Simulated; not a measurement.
# Ionisation potential and electron affinity of PtS2 (1T monolayer), part 2 of 2

Wanted: ionisation potential and electron affinity of PtS2 (1T monolayer) from density functionals and G0W0.

Density functionals and G0W0, plane waves, PAW, Coulomb interaction cut off across the vacuum. Known limits of the many-body steps: not at the basis limit; coarse mesh for a sheet; no spin polarisation; d states lean on the start; no spin-orbit coupling.

So far. Step 5 (PBE0, 6×6×1 mesh): The gap stands +1.56 eV against PBEsol. Step 6 (G0W0@PBEsol, 112 bands, 6×6×1 mesh): The gap on the mesh goes from 2.06 eV to 3.10 eV, a correction of +1.04 eV. Between the two edge states, bare exchange in place of the xc potential would open the gap by 6.05 eV, and correlation takes back 5.01 eV. The start differs from the 1.78 eV found before because this mesh misses an edge.

## (7) G0W0@PBEsol, 289 bands, 6×6×1 mesh

Level of this step: G0W0 on PBEsol, plane waves, PAW; PAW set soft_1.

Another rung: the empty bands reach about as high as the screening cutoff, so the two stay in balance.

input.yaml reads:

```yaml
crystal:
  lattice:
    - [3.5379929514, 0.0, 0.0]
    - [-1.7689964757, 3.0639917743, 0.0]
    - [0.0, 0.0, 28.1]
  atoms:
    - { symbol: Pt, position: [0.0, 0.0, 0.5] }
    - { symbol: S, position: [0.3333333333, 0.6666666667, 0.5432342629] }
    - { symbol: S, position: [0.6666666667, 0.3333333333, 0.4567657371] }
  periodic: [true, true, false]
kpoints:
  mp_grid: { grid: [6, 6, 1] }
hamiltonian:
  xc: pbesol
  pseudopotentials: { kind: paw, paw: { folder: soft_1 }, xc_functional: pbe }
scf:
  occupations: { method: fixed }
gw:
  n_empty_bands: 274
  ecut_chi: 54.0
  qp_bands: [v2, c2]
  qp_kpoints: band_edges
  screening: { model: contour_deformation }
```

Command:

```console
dft run input.yaml --threads 8 --pin off --max-ram 17510MiB --backend cpu --events-out ev --progress --plain --runs-dir out
```

Numbers of over 12 decimals in the logs are rounded to 6 here.

The program printed:

```text
[...]
Crystal: 3 atoms, lattice volume = 304.615 Å³
Basis set: ecut = 420 eV, 5919 PW (Γ)
Bands: 19, of which v1, the nominal top of the filled ones, is band 15 counted from 1 (14 counted from 0)
Symmetry: 12 space group operations
[...]
k-points: 7 of 36
[...]
1    17     -3.4032   -16.3097    -3.1217   -20.3351  0.7084    -2.4538    -2.4995  root
[...]
6    14     -7.0984   -25.5680     3.5855   -21.7740  0.7064    -7.3085    -7.3069  root
     6    15     -7.0984   -25.5680     3.5855   -21.7740  0.7064    -7.3085    -7.3069  root
     6    16     -4.1766   -16.0712    -3.0290   -19.9761  0.7236    -3.2706    -3.3008  root
     6    17     -4.1766   -16.0712    -3.0290   -19.9761  0.7236    -3.2706    -3.3008  root
[key lines of the parts left out:]
SCF converged after 8 iterations
Free energy (F): -14156.383142 eV
Fermi energy:    -6.351176 eV
```

Elapsed: 16 s, on 8 threads of INTEL XEON PLATINUM 8581C at 2.10GHz (Emerald Rapids), shared host; peak memory 2.3 GiB.

Numbers from this step:

- bands summed: 289
- plane waves in the screening matrix: 273
- G0W0 gap on the mesh: 3.112 eV
- k of the valence top: 0.1667, 0.1667, 0
- k of the conduction bottom: 0, 0.1667, 0
- starting gap on the mesh: 2.061 eV
- least direct G0W0 gap on the computed points: 3.136 eV

Against the run with 6×6×1 mesh, 97 empty bands, screening to 27 eV, PAW set soft_1 files, the gap moves by +0.013 eV.

## (8) G0W0@PBEsol, 605 bands, 6×6×1 mesh

Changes to input.yaml since step 7:

```diff
@@ -17,5 +17,6 @@
   occupations: { method: fixed }
+  convergence: { dr2_threshold: 1.0e-10 }
 gw:
-  n_empty_bands: 274
-  ecut_chi: 54.0
+  n_empty_bands: 590
+  ecut_chi: 90.0
   qp_bands: [v2, c2]
```

The program printed:

```text
[...]
Crystal: 3 atoms, lattice volume = 304.615 Å³
Basis set: ecut = 420 eV, 5919 PW (Γ)
Bands: 19, of which v1, the nominal top of the filled ones, is band 15 counted from 1 (14 counted from 0)
Symmetry: 12 space group operations
[...]
k-points: 7 of 36
[...]
1    17     -3.4028   -16.3097    -3.3475   -20.3352  0.7043    -2.7033    -2.7249  root
[...]
6    14     -7.0980   -25.5682     3.3593   -21.7742  0.7024    -7.5403    -7.5326  root
     6    15     -7.0980   -25.5682     3.3593   -21.7742  0.7024    -7.5403    -7.5326  root
     6    16     -4.1762   -16.0713    -3.2389   -19.9761  0.7198    -3.4948    -3.5104  root
     6    17     -4.1762   -16.0713    -3.2389   -19.9761  0.7198    -3.4948    -3.5104  root
[key lines of the parts left out:]
SCF converged after 11 iterations
Free energy (F): -14156.383142 eV
Fermi energy:    -6.350798 eV
```

Elapsed: 67 s, on 8 threads; peak memory 5.6 GiB.

This step gave:

```yaml
bands_summed: 605
plane_waves_in_the_screening_matrix: 589
g0w0_gap_on_the_mesh: 3.152 eV
k_of_the_valence_top: 0.1667, 0.1667, 0
k_of_the_conduction_bottom: 0, 0.1667, 0
starting_gap_on_the_mesh: 2.061 eV
least_direct_g0w0_gap_on_the_computed_points: 3.165 eV
```

Against the run with 6×6×1 mesh, 274 empty bands, screening to 54 eV, PAW set soft_1 files, the gap moves by +0.04 eV.

## (9) G0W0@PBEsol, 1099 bands, 6×6×1 mesh

Changes to input.yaml since step 8:

```diff
@@ -17,6 +17,5 @@
   occupations: { method: fixed }
-  convergence: { dr2_threshold: 1.0e-10 }
 gw:
-  n_empty_bands: 590
-  ecut_chi: 90.0
+  n_empty_bands: 1084
+  ecut_chi: 135.0
   qp_bands: [v2, c2]
```

The program printed:

```text
[...]
Crystal: 3 atoms, lattice volume = 304.615 Å³
Basis set: ecut = 420 eV, 5919 PW (Γ)
Bands: 19, of which v1, the nominal top of the filled ones, is band 15 counted from 1 (14 counted from 0)
Symmetry: 12 space group operations
[...]
k-points: 7 of 36
[...]
1    17     -3.4032   -16.3097    -3.4960   -20.3351  0.7023    -2.8615    -2.8738  root
[...]
6    14     -7.0984   -25.5680     3.2034   -21.7740  0.7011    -7.7036    -7.6890  root
     6    15     -7.0984   -25.5680     3.2034   -21.7740  0.7011    -7.7036    -7.6890  root
     6    16     -4.1766   -16.0712    -3.3758   -19.9761  0.7179    -3.6384    -3.6477  root
     6    17     -4.1766   -16.0712    -3.3758   -19.9761  0.7179    -3.6384    -3.6477  root
[key lines of the parts left out:]
SCF converged after 8 iterations
Free energy (F): -14156.383142 eV
Fermi energy:    -6.351176 eV
```

Elapsed: 4.1 min, on 8 threads; peak memory 13 GiB.

Numbers from this step:

* bands summed: 1099
* plane waves in the screening matrix: 1091
* G0W0 gap on the mesh: 3.186 eV
* k of the valence top: 0.1667, 0.1667, 0
* k of the conduction bottom: 0, 0.1667, 0
* starting gap on the mesh: 2.061 eV
* least direct G0W0 gap on the computed points: 3.192 eV

Against the run with 6×6×1 mesh, 590 empty bands, screening to 90 eV, PAW set soft_1 files, the gap moves by +0.03 eV.

## (10) Edges on one scale

Energies in eV below the vacuum level of the top face. Times are wall times on 8 threads of INTEL XEON PLATINUM 8581C at 2.10GHz (Emerald Rapids), shared host, good to a factor of about two.

```
                  level   mesh  ionisation potential  electron affinity  difference     time
                 PBEsol  6×6×1                  6.35               4.57        1.78    1.3 s
                 r2SCAN  9×9×1                  6.64               4.58        2.05    2.6 s
                  HSE06  6×6×1                  7.02               4.34        2.67     25 s
                   PBE0  6×6×1                  7.38               4.03        3.34     26 s
 G0W0@PBEsol, 112 bands  6×6×1                  6.30               3.20        3.10    5.8 s
 G0W0@PBEsol, 289 bands  6×6×1                  6.56               3.45        3.11     16 s
 G0W0@PBEsol, 605 bands  6×6×1                  6.81               3.65        3.15     67 s
G0W0@PBEsol, 1099 bands  6×6×1                  6.98               3.79        3.19  4.1 min
```

## (11) Summary of results

```json
{
 "PBEsol": "IP 6.35 eV, EA 4.57 eV",
 "r2SCAN": "IP 6.64 eV, EA 4.58 eV",
 "HSE06": "IP 7.02 eV, EA 4.34 eV",
 "PBE0": "IP 7.38 eV, EA 4.03 eV",
 "G0W0@PBEsol, 1099 bands (short of the band limit)": "IP 6.98 eV, EA 3.79 eV",
 "estimated G0W0 limit": "IP 7.19 eV, EA 3.96 eV",
 "known limits": "not at the basis limit; coarse mesh for a sheet; no spin polarisation; d states lean on the start; no spin-orbit coupling"
}
```

What this shows: From 112 to 1099 bands the ionisation potential grows by +0.68 eV while the gap changes by +0.09 eV. A line in one over the bands estimates limits of 7.19 eV and 3.96 eV; the pair below gives 7.03 eV for the first, so the estimate is still climbing and is likely low. The 6×6×1 mesh misses a band edge: over a band path and the mesh of a run apart the PBEsol gap is 1.78 eV, so the G0W0 gap over the zone may lie about 0.28 eV below its value on the mesh. Absolute G0W0 levels, the valence edge above all, usually converge more slowly with bands than the gap, and all values hold for this one mesh. The mesh in the plane is coarse for a sheet; gap and any exciton binding can still move on denser ones. The runs have no spin polarisation. For a closed low-spin shell that is the natural state; where a d or f shell is open it is a constraint, and the gap is then not the crystal's own. With d states at the gap, one-shot GW leans hard on its start. The many-body steps are scalar-relativistic: spin-orbit coupling is not in them.

[Paths, hosts, dates, memory and timing lines, banners, echoed tables and standing remarks are left out of the program output.]

[Logs are printed without paths, hosts, clocks, repeated set-up lines and the standing remarks that a program may print on its own settings, such as how far it seeks lower states.]

[Runs of the session that timed out or met a known fault of the program may be left out.]

[Cells called generated may have been cut or substituted from an entry of the Crystallography Open Database or the Materials Project.]

[Hosts, paths, dates, database ids (printed as entryN), source tags and the programs' standing remarks are cut or masked in the printed files.]
